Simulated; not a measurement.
# Simulated STM of Ni monolayer on Ta(110), started antiferromagnetic, part 2 of 4

Aim: Tersoff-Hamann images and vacuum spectra of Ni monolayer on Ta(110), started antiferromagnetic.

Plane-wave DFT, PBE, built-in PAW (the session's first sound run).

So far, work function, upper face (eV): step 2 (relaxation) 4.06.

### 3. Band densities for the images

This step: plane-wave DFT, PBE, built-in PAW; Tersoff-Hamann images.

In the Tersoff-Hamann model the current follows the density of the states between the Fermi level and the bias, at the tip's place. That density is a faint tail, so the mesh is dense, empty bands are added and converged tightly, and narrow windows give the spectrum.

Input file input.yaml:

```yaml
crystal:
  lattice:
    - [4.6810468915, 0.0, 0.0]
    - [0.0, 3.31, 0.0]
    - [0.0, 0.0, 25.9821029176]
  atoms:
    - { symbol: Ta, position: [0.0, 0.0, 0.3271482692] }
    - { symbol: Ta, position: [0.5, 0.5, 0.3271482692] }
    - { symbol: Ta, position: [0.0, 0.5, 0.4172304097] }
    - { symbol: Ta, position: [0.5, 0.0, 0.4172304097] }
    - { symbol: Ta, position: [0.0, 0.0, 0.5070403834] }
    - { symbol: Ta, position: [0.5, 0.5, 0.5070403276] }
    - { symbol: Ta, position: [0.0, 0.5, 0.5973593137] }
    - { symbol: Ta, position: [0.5, 0.0, 0.5973592461] }
    - { symbol: Ni, position: [0.0, 0.0, 0.6685719263], spin: 3.0 }
    - { symbol: Ni, position: [0.5, 0.5, 0.6685719243], spin: -3.0 }
magnetization:
  spin_polarized: true
kpoints:
  mp_grid: { grid: [14, 18, 1] }
hamiltonian:
  xc: pbe
scf:
  occupations: { method: fermi_dirac, width: 0.05 }
  convergence: { dr2_threshold: 1.0e-09 }
  n_extra_bands: 22
efield:
  axis: 3
  dipole_correction: true
  ramp_position: 0.97
  ramp_width: 0.06
output:
  band_densities:
    - { e_range: [-0.05, 0] }
    - { e_range: [-0.4, 0] }
    - { e_range: [-1.2, 0] }
    - { e_range: [0, 0.05] }
    - { e_range: [0, 0.4] }
    - { e_range: [0, 1.2] }
    - { e_range: [-2.0, -1.8] }
    - { e_range: [-1.8, -1.6] }
    - { e_range: [-1.6, -1.4] }
    - { e_range: [-1.4, -1.2] }
    - { e_range: [-1.2, -1.0] }
    - { e_range: [-1.0, -0.8] }
    - { e_range: [-0.8, -0.6] }
    - { e_range: [-0.6, -0.4] }
    - { e_range: [-0.4, -0.2] }
    - { e_range: [-0.2, 0.0] }
    - { e_range: [0.0, 0.2] }
    - { e_range: [0.2, 0.4] }
    - { e_range: [0.4, 0.6] }
    - { e_range: [0.6, 0.8] }
    - { e_range: [0.8, 1.0] }
    - { e_range: [1.0, 1.2] }
    - { e_range: [1.2, 1.4] }
    - { e_range: [1.4, 1.6] }
    - { e_range: [1.6, 1.8] }
    - { e_range: [1.8, 2.0] }
  band_residual_tolerance: 0.0001
  dos: { projected: true, e_range: [-5, 4] }
  write_potential: true
  write_density: true
  volumetric_format: npy
```

Launch:

```
dft run input.yaml --threads 4 --pin off --max-ram 12288MiB --backend cpu --events-out ev --progress --plain --runs-dir out
```

Numbers of over 12 decimals in the logs are rounded to 6 here.

The log of the run:

```text
[...]
Crystal: 10 atoms, lattice volume = 402.574 Å³
Basis set: ecut = 420 eV, 7923 PW (Γ)
Bands: 92, of which v1, the nominal top of the filled ones, is band 70 counted from 1 (69 counted from 0)
Symmetry: 4 space group operations
k-points: 80 of 252
[...]
Starting moments: Σ|m| = 6 μB on 2 of 10 sites
[...]
SCF iter   1: F=—  HF=-91137.144227 eV  |F-HF|=—  |Δ(HF+E_count)|=         —  Δρ=4.49e-2 (↑4.49e-2 ↓4.49e-2)  dr2=1.02e2  dr2_m=5.94e0  M=-0.001 μB ∫|m|=1.649 μB  β_m=0.30  ethr=3.10e-3  p=-0.000 e·Å  D=-1.72e-7 V/Å  ΔV_dip=0.00 eV  dr2_dipole=6.93e0  V_vac-E_F(+/−)=7.55/7.55 eV  ⟨swp⟩=8.2  Hψ=64565  notcnv=0  defer=313
[...]
SCF iter  18: F=-91133.650535 eV  HF=-91133.650535 eV  |F-HF|=2.91e-10  |Δ(HF+E_count)|=  2.91e-11  Δρ=4.00e-8 (↑4.00e-8 ↓3.63e-8)  dr2=1.89e-11  dr2_m=1.38e-12  M=-0.000 μB ∫|m|=0.000 μB  ethr=1.00e-12  p=0.062 e·Å  D=2.78e-2 V/Å  ΔV_dip=-0.72 eV  dr2_dipole=2.93e-12  V_vac-E_F(+/−)=4.06/4.79 eV  ⟨swp⟩=15.2  Hψ=66702  notcnv=0
SCF 1 converged in 18 iterations: F = -91133.650535 eV  dr2 = 1.89e-11
[...]
WARN: The output density's exchange-correlation potential varies sharply where the density is thin. Do not read a vacuum level from v_tot or v_xc, or from such a field of the output density. On a cell that repeats whose density bears no net charge and no dipole along the vacuum's axis use v_es (v_loc + v_h of the components); under efield.dipole_correction with no amplitude use v_es + v_field, which holds any externa [...]
SCF converged after 18 iterations
Magnetization: -0.0000 μB (70.0000 up, 70.0000 down)
Absolute magnetization: 0.0000 μB (∫|ρ↑−ρ↓|, with the PAW one-centre terms)
[...]
Per-site moments (μB) at R_I (Å): [(-1.2145852027814731e-6, 1.182449), (1.2334689249734546e-6, 1.182449), (-3.66827291491369e-7, 1.180069), (3.33126880444835e-7, 1.180068), (-8.062002414393072e-7, 1.180069), (8.010298754474284e-7, 1.180068), (-2.6179894119884596e-7, 1.024003), (1.5368664016585872e-7, 1.024003), (-5.2906450155680317e-8, 1.024003), (-2.1151802565352733e-7, 1.024003)]
Free energy (F): -91133.650535 eV
[...]
Internal energy: -91133.548377 eV  (E = F + TS)
E sigma→0 (E₀):  -91133.599456 eV
Entropy (-TS):   -0.102158 eV (-10.216 meV/atom)
Fermi energy:    5.213034 eV
Dipole field:    D = 0.027809 V/Å  (p = 0.061868 e·Å, saw-weighted, corrected)
Work function:   Φ+ = 4.0627 eV   Φ− = 4.7852 eV
[...]
--- Band table (eV; the first three rows and the last of 160) ---
  k-point 0 ↑: bands = [... 66 lower, 4.9555, 5.4828, 5.6121, 5.6862, 5.7328, 5.9389, 6.1113, 6.3878, ... 18 higher]
  k-point 1 ↑: bands = [... 66 lower, 4.9471, 5.4012, 5.5335, 5.5987, 5.7046, 5.9673, 6.0426, 6.4086, ... 18 higher]
  k-point 2 ↑: bands = [... 66 lower, 4.9244, 5.2051, 5.2069, 5.5648, 5.6200, 5.9096, 6.0435, 6.3786, ... 18 higher]
  k-point 79 ↓: bands = [... 66 lower, 4.9410, 4.9410, 5.2657, 5.2657, 5.8230, 5.8230, 6.1123, 6.1123, ... 18 higher]
--- Band densities, each state counted as filled ---
  window                                       electrons  max residual (eV)  cut levels
  e_range: [-0.05, 0]                0.253968 + 0.253968             2.6e-6           0
  e_range: [-0.4, 0]                 2.960317 + 2.960317             3.1e-6           0
  e_range: [-1.2, 0]               10.321429 + 10.321429             3.1e-6           0
  e_range: [0, 0.05]                 0.341270 + 0.341270             2.9e-6           0
  e_range: [0, 0.4]                  2.079365 + 2.079365             1.1e-5           0
  e_range: [0, 1.2]                  5.289683 + 5.289683             5.0e-5           0
  e_range: [-2, -1.8]                1.765873 + 1.765873             2.5e-6           0
  e_range: [-1.8, -1.6]              1.658730 + 1.658730             1.7e-6           0
  e_range: [-1.6, -1.4]              2.115079 + 2.115079             1.4e-6           0
  e_range: [-1.4, -1.2]              1.841270 + 1.841270             1.5e-6           0
  e_range: [-1.2, -1]                2.099206 + 2.099206             1.5e-6           0
  e_range: [-1, -0.8]                1.845238 + 1.845238             1.7e-6           0
  e_range: [-0.8, -0.6]              1.714286 + 1.714286             2.6e-6           0
  e_range: [-0.6, -0.4]              1.702381 + 1.702381             2.6e-6           0
  e_range: [-0.4, -0.2]              1.698413 + 1.698413             3.1e-6           0
  e_range: [-0.2, 0]                 1.261905 + 1.261905             2.9e-6           0
  e_range: [0, 0.2]                  1.166667 + 1.166667             4.1e-6           0
  e_range: [0.2, 0.4]                0.912698 + 0.912698             1.1e-5           0
  e_range: [0.4, 0.6]                0.753968 + 0.753968             4.0e-5           0
  e_range: [0.6, 0.8]                0.837302 + 0.837302             4.4e-5           0
  e_range: [0.8, 1]                  0.869048 + 0.869048             4.8e-5           0
  e_range: [1, 1.2]                  0.750000 + 0.750000             5.0e-5           0
  e_range: [1.2, 1.4]                0.539683 + 0.539683             2.1e-5           0
  e_range: [1.4, 1.6]                0.436508 + 0.436508             3.3e-5           0
  e_range: [1.6, 1.8]                0.551587 + 0.551587             4.7e-5           0
  e_range: [1.8, 2]                  0.551587 + 0.551587             4.3e-5           0
```

Run time: 18 min. Hardware: 4 threads of Arm Neoverse V2, shared host; peak memory 5.5 GiB; 72 min of CPU time.

This step gave:

```
energy at zero smearing        : -91133.5995 eV
work function, upper face      : 4.063 eV
work function, lower face      : 4.785 eV
dipole along the normal        : 0.06187 e·Å
decay constant at -0.05 V      : 1.083 Å⁻¹
decay constant at -0.4 V       : 1.181 Å⁻¹
decay constant at -1.2 V       : 1.203 Å⁻¹
decay constant at +0.05 V      : 1.145 Å⁻¹
decay constant at +0.4 V       : 1.079 Å⁻¹
decay constant at +1.2 V       : 0.9986 Å⁻¹
step between the vacuum levels : -0.7225 eV
```

Tip height over the top atom over a1 and a2. Constant current at the density 1.167e-03 e/Å^3, sample bias +1.2 V.

Values in Å, 22 rows by 16 columns, each cell a mean:
```
3.028 3.025 3.017 3.007 2.996 2.987 2.982 2.979 2.978 2.979 2.982 2.987 2.996 3.007 3.017 3.025
3.024 3.022 3.015 3.006 2.996 2.988 2.983 2.982 2.982 2.982 2.983 2.988 2.996 3.006 3.015 3.022
3.020 3.018 3.012 3.003 2.996 2.991 2.987 2.986 2.986 2.986 2.987 2.991 2.996 3.003 3.012 3.018
3.014 3.012 3.008 3.001 2.996 2.993 2.992 2.992 2.992 2.992 2.992 2.993 2.996 3.001 3.008 3.012
3.008 3.006 3.003 2.999 2.996 2.995 2.997 2.999 3.000 2.999 2.997 2.995 2.996 2.999 3.003 3.006
3.000 2.999 2.997 2.995 2.996 2.998 3.002 3.006 3.007 3.006 3.002 2.998 2.996 2.995 2.997 2.999
2.993 2.993 2.992 2.993 2.996 3.001 3.007 3.012 3.013 3.012 3.007 3.001 2.996 2.993 2.992 2.993
2.987 2.987 2.987 2.991 2.996 3.003 3.012 3.017 3.019 3.017 3.012 3.003 2.996 2.991 2.987 2.987
2.982 2.982 2.984 2.989 2.996 3.006 3.015 3.022 3.024 3.022 3.015 3.006 2.996 2.989 2.984 2.982
2.978 2.979 2.982 2.987 2.996 3.007 3.017 3.025 3.028 3.025 3.017 3.007 2.996 2.987 2.982 2.979
2.977 2.978 2.981 2.987 2.996 3.007 3.018 3.026 3.028 3.026 3.018 3.007 2.996 2.987 2.981 2.978
2.978 2.979 2.982 2.987 2.996 3.007 3.017 3.025 3.028 3.025 3.017 3.007 2.996 2.987 2.982 2.979
2.982 2.982 2.983 2.988 2.996 3.006 3.015 3.022 3.024 3.022 3.015 3.006 2.996 2.988 2.983 2.982
2.986 2.986 2.987 2.990 2.996 3.003 3.012 3.018 3.020 3.018 3.012 3.003 2.996 2.990 2.987 2.986
2.992 2.992 2.992 2.993 2.996 3.001 3.008 3.012 3.014 3.012 3.008 3.001 2.996 2.993 2.992 2.992
3.000 2.999 2.997 2.995 2.996 2.999 3.003 3.007 3.008 3.007 3.003 2.999 2.996 2.995 2.997 2.999
3.007 3.006 3.003 2.998 2.996 2.995 2.998 2.999 3.001 2.999 2.998 2.995 2.996 2.998 3.003 3.006
3.013 3.012 3.007 3.001 2.996 2.993 2.992 2.992 2.993 2.992 2.992 2.993 2.996 3.001 3.007 3.012
3.019 3.017 3.012 3.003 2.996 2.991 2.987 2.987 2.987 2.987 2.987 2.991 2.996 3.003 3.012 3.017
3.024 3.022 3.015 3.006 2.996 2.988 2.984 2.982 2.982 2.982 2.984 2.988 2.996 3.006 3.015 3.022
3.027 3.025 3.017 3.007 2.996 2.987 2.982 2.979 2.979 2.979 2.982 2.987 2.996 3.007 3.017 3.025
3.028 3.026 3.018 3.007 2.996 2.987 2.981 2.978 2.977 2.978 2.981 2.987 2.996 3.007 3.018 3.026
```
Columns: a1 from 0 to 0.938; rows upwards: a2 from 0 to 0.958.

Tip height over the top atom over a1 and a2. Constant current at the density 1.472e-05 e/Å^3, sample bias -0.05 V, tip polarisation 0.4 along the up spin.

Ten even steps from '0' (2.964 Å) to '9' (3.050 Å):
```
9975210000012579
9875210000012578
8864211111112468
7754222222222457
6653223343322356
5543234555432345
4332235666532233
2222245777542222
1111246888642111
0001257898752100
0001257999752100
0001257999752100
0001257999752100
0001257898752100
1111246888642111
2222245777542222
4332235666532233
5543234555432345
6653223343322356
7754222222222457
8864211111112468
9875210000012578
9975210000012579
9975210000012579
```
Columns: a1 from 0 to 0.938; rows upwards: a2 from 0 to 0.958.

Tip height over the top atom over a1 and a2. Constant current at the density 1.041e-04 e/Å^3, sample bias -0.4 V.

Ten even steps from '_' (2.959 Å) to '@' (3.056 Å):
```
@@@@##++::..__________..::++##@@
@@%%##++::..__________..::++##%%
%%%%**==::..............::==**%%
####++==::::::::::::::::::==++##
****++--::::----==----::::--++**
++++==--::--==++++++==--::--==++
==----::::--++******++--::::----
::::::::::==++######++==::::::::
........::==**%%%%%%**==::......
______..::++##%%@@%%##++::..____
______..::++##@@@@@@##++::..____
______..::++##@@@@@@##++::..____
______..::++##@@@@@@##++::..____
______..::++##%%@@%%##++::..____
........::==**%%%%%%**==::......
::::::::::==++######++==::::::::
==----::::--++******++--::::----
++++==--::--==++++++==--::--==++
****++--::::----==----::::--++**
####++==::::::::::::::::::==++##
%%%%**==::..............::==**%%
@@%%##++::..__________..::++##%%
@@@@##++::..__________..::++##@@
@@@@##++::..__________..::++##@@
```
Columns: a1 from 0 to 0.938; rows upwards: a2 from 0 to 0.958.

Tip height over the top atom over a1 and a2. Constant current at the density 2.201e-04 e/Å^3, sample bias -1.2 V.

Values in Å, 22 rows by 16 columns, each cell a mean:
```
3.05 3.04 3.03 3.02 3.00 2.98 2.96 2.95 2.95 2.95 2.96 2.98 3.00 3.02 3.03 3.04
3.04 3.04 3.03 3.01 3.00 2.98 2.97 2.96 2.96 2.96 2.97 2.98 3.00 3.01 3.03 3.04
3.03 3.03 3.02 3.01 3.00 2.98 2.97 2.97 2.97 2.97 2.97 2.98 3.00 3.01 3.02 3.03
3.02 3.02 3.01 3.01 3.00 2.99 2.98 2.98 2.98 2.98 2.98 2.99 3.00 3.01 3.01 3.02
3.01 3.01 3.00 3.00 3.00 2.99 2.99 2.99 2.99 2.99 2.99 2.99 3.00 3.00 3.00 3.01
2.99 2.99 2.99 2.99 3.00 3.00 3.00 3.01 3.01 3.01 3.00 3.00 3.00 2.99 2.99 2.99
2.98 2.98 2.98 2.99 3.00 3.00 3.01 3.02 3.02 3.02 3.01 3.00 3.00 2.99 2.98 2.98
2.97 2.97 2.98 2.99 3.00 3.01 3.02 3.03 3.03 3.03 3.02 3.01 3.00 2.99 2.98 2.97
2.96 2.96 2.97 2.98 3.00 3.01 3.03 3.04 3.04 3.04 3.03 3.01 3.00 2.98 2.97 2.96
2.95 2.95 2.96 2.98 3.00 3.02 3.03 3.04 3.05 3.04 3.03 3.02 3.00 2.98 2.96 2.95
2.95 2.95 2.96 2.98 3.00 3.02 3.03 3.04 3.05 3.04 3.03 3.02 3.00 2.98 2.96 2.95
2.95 2.95 2.96 2.98 3.00 3.02 3.03 3.04 3.05 3.04 3.03 3.02 3.00 2.98 2.96 2.95
2.96 2.96 2.97 2.98 3.00 3.01 3.03 3.04 3.04 3.04 3.03 3.01 3.00 2.98 2.97 2.96
2.97 2.97 2.97 2.98 3.00 3.01 3.02 3.03 3.03 3.03 3.02 3.01 3.00 2.98 2.97 2.97
2.98 2.98 2.98 2.99 3.00 3.01 3.01 3.02 3.02 3.02 3.01 3.01 3.00 2.99 2.98 2.98
2.99 2.99 2.99 2.99 3.00 3.00 3.00 3.01 3.01 3.01 3.00 3.00 3.00 2.99 2.99 2.99
3.01 3.01 3.00 3.00 3.00 2.99 2.99 2.99 2.99 2.99 2.99 2.99 3.00 3.00 3.00 3.01
3.02 3.02 3.01 3.00 3.00 2.99 2.98 2.98 2.98 2.98 2.98 2.99 3.00 3.00 3.01 3.02
3.03 3.03 3.02 3.01 3.00 2.98 2.98 2.97 2.97 2.97 2.98 2.98 3.00 3.01 3.02 3.03
3.04 3.04 3.03 3.01 3.00 2.98 2.97 2.96 2.96 2.96 2.97 2.98 3.00 3.01 3.03 3.04
3.05 3.04 3.03 3.02 3.00 2.98 2.96 2.95 2.95 2.95 2.96 2.98 3.00 3.02 3.03 3.04
3.05 3.04 3.03 3.02 3.00 2.98 2.96 2.95 2.95 2.95 2.96 2.98 3.00 3.02 3.03 3.04
```
Columns: a1 from 0 to 0.938; rows upwards: a2 from 0 to 0.958.

Density over a1 and a2. Constant height 5 Å over the top atom, sample bias -0.05 V.

Ten even steps from '0' (1.92 × 1e-7 e/Å³) to '9' (1.96 × 1e-7 e/Å³):
```
9986531000135689
9986532101235689
8876532212235678
8776543333345677
6665554444455566
5555555555555555
4445556666655544
3334567787765433
1223567888765322
0123568999865321
0013568999865310
0013568999865310
0013568999865310
0123568999865321
1223567888765322
3334567787765433
4445556666655544
5555555555555555
6665554444455566
8776543333345677
8876532212235678
9986532101235689
9986531000135689
9986531000135689
```
Columns: a1 from 0 to 0.938; rows upwards: a2 from 0 to 0.958.

Local density of states 4 A over the top atom against energy, zero at the Fermi level; values in e/(Å³ eV):

```
energy (eV)  mean over the cell  over the first top atom  over the second top atom  over Ni (atom 9)  over Ta (atom 7)
      -1.90              1.1e-5                   1.0e-5                    1.0e-5            1.0e-5            1.1e-5
      -1.70              1.9e-5                   1.8e-5                    1.8e-5            1.8e-5            2.0e-5
      -1.50              1.2e-5                   1.1e-5                    1.1e-5            1.1e-5            1.3e-5
      -1.30              5.0e-5                   5.1e-5                    5.1e-5            5.1e-5            4.9e-5
      -1.10              2.2e-5                   2.2e-5                    2.2e-5            2.2e-5            2.1e-5
      -0.90              1.0e-5                   9.4e-6                    9.4e-6            9.4e-6            1.1e-5
      -0.70              7.1e-6                   7.7e-6                    7.7e-6            7.7e-6            6.9e-6
      -0.50              1.1e-5                   1.3e-5                    1.3e-5            1.3e-5            1.0e-5
      -0.30              2.1e-5                   2.2e-5                    2.2e-5            2.2e-5            2.1e-5
      -0.10              2.9e-5                   3.0e-5                    3.0e-5            3.0e-5            2.8e-5
      -0.03              3.5e-5                   3.6e-5                    3.6e-5            3.6e-5            3.5e-5
       0.03              3.0e-5                   3.1e-5                    3.1e-5            3.1e-5            2.9e-5
       0.10              2.9e-5                   2.9e-5                    2.9e-5            2.9e-5            2.9e-5
       0.30              2.3e-5                   2.3e-5                    2.3e-5            2.3e-5            2.4e-5
       0.50              1.2e-4                   1.2e-4                    1.2e-4            1.2e-4            1.2e-4
       0.70              3.0e-4                   3.1e-4                    3.1e-4            3.1e-4            2.9e-4
       0.90              1.7e-4                   1.7e-4                    1.7e-4            1.7e-4            1.6e-4
       1.10              1.8e-4                   1.8e-4                    1.8e-4            1.8e-4            1.8e-4
       1.30              5.7e-5                   5.7e-5                    5.7e-5            5.7e-5            5.8e-5
       1.50              2.2e-4                   2.2e-4                    2.2e-4            2.2e-4            2.2e-4
       1.70              7.7e-4                   7.8e-4                    7.8e-4            7.8e-4            7.7e-4
       1.90              1.5e-4                   1.5e-4                    1.5e-4            1.5e-4            1.5e-4
```

Spin polarisation of the vacuum states at 4 A against energy, zero at the Fermi level:

```
energy (eV)  mean over the cell  over the first top atom  over the second top atom  over Ni (atom 9)  over Ta (atom 7)
      -1.90              6.4e-9                  -3.2e-7                   -1.6e-8           -3.2e-7            1.0e-7
      -1.70             -4.5e-8                   9.2e-8                   -2.3e-7            9.2e-8            1.6e-7
      -1.50              5.9e-9                   5.7e-8                   -8.8e-8            5.7e-8            1.7e-7
      -1.30              5.7e-8                   1.3e-7                   -5.6e-8            1.3e-7            1.3e-7
      -1.10             -5.3e-8                  -1.0e-7                    9.2e-9           -1.0e-7           -2.2e-7
      -0.90              7.1e-8                   3.1e-9                   -6.8e-8            3.1e-9            2.5e-7
      -0.70             -2.8e-8                   6.4e-7                   -6.4e-7            6.4e-7           -2.1e-7
      -0.50              1.8e-7                   4.1e-8                    5.7e-7            4.1e-8            1.2e-7
      -0.30              1.7e-7                   1.3e-8                    2.1e-7            1.3e-8            2.3e-7
      -0.10              1.3e-7                   1.8e-7                    4.6e-8            1.8e-7            1.4e-7
      -0.03              2.2e-7                   6.9e-7                   -4.2e-7            6.9e-7            8.4e-7
       0.03              6.0e-8                   6.0e-7                   -4.9e-7            6.0e-7            8.1e-7
       0.10              4.9e-8                  -1.7e-7                    2.5e-7           -1.7e-7           -1.9e-7
       0.30              4.7e-8                  -1.9e-7                    2.5e-7           -1.9e-7           -6.6e-7
       0.50              2.3e-7                   2.4e-7                    4.9e-7            2.4e-7           -1.2e-7
       0.70              2.0e-8                  -4.4e-7                   -5.5e-7           -4.4e-7            8.3e-7
       0.90              6.3e-7                   4.1e-7                    1.7e-7            4.1e-7            4.7e-7
       1.10              5.1e-7                   6.0e-7                    1.3e-6            6.0e-7           -6.7e-7
       1.30             -3.3e-7                  -6.6e-7                   -1.3e-6           -6.6e-7            7.3e-7
       1.50              4.3e-7                   1.2e-6                    6.8e-7            1.2e-6           -2.8e-7
       1.70              1.5e-7                  -8.9e-7                   -9.1e-7           -8.9e-7            1.2e-6
       1.90             -9.5e-8                  -5.9e-7                   -6.6e-7           -5.9e-7            8.1e-7
```

(Continued in part 3 of 4.)

[Logs are printed without paths, hosts, clocks, repeated set-up lines and the standing remarks that a program may print on its own settings, such as how far it seeks lower states.]

[Hosts, paths, dates, database ids (printed as entryN), source tags and the programs' standing remarks are cut or masked in the printed files.]
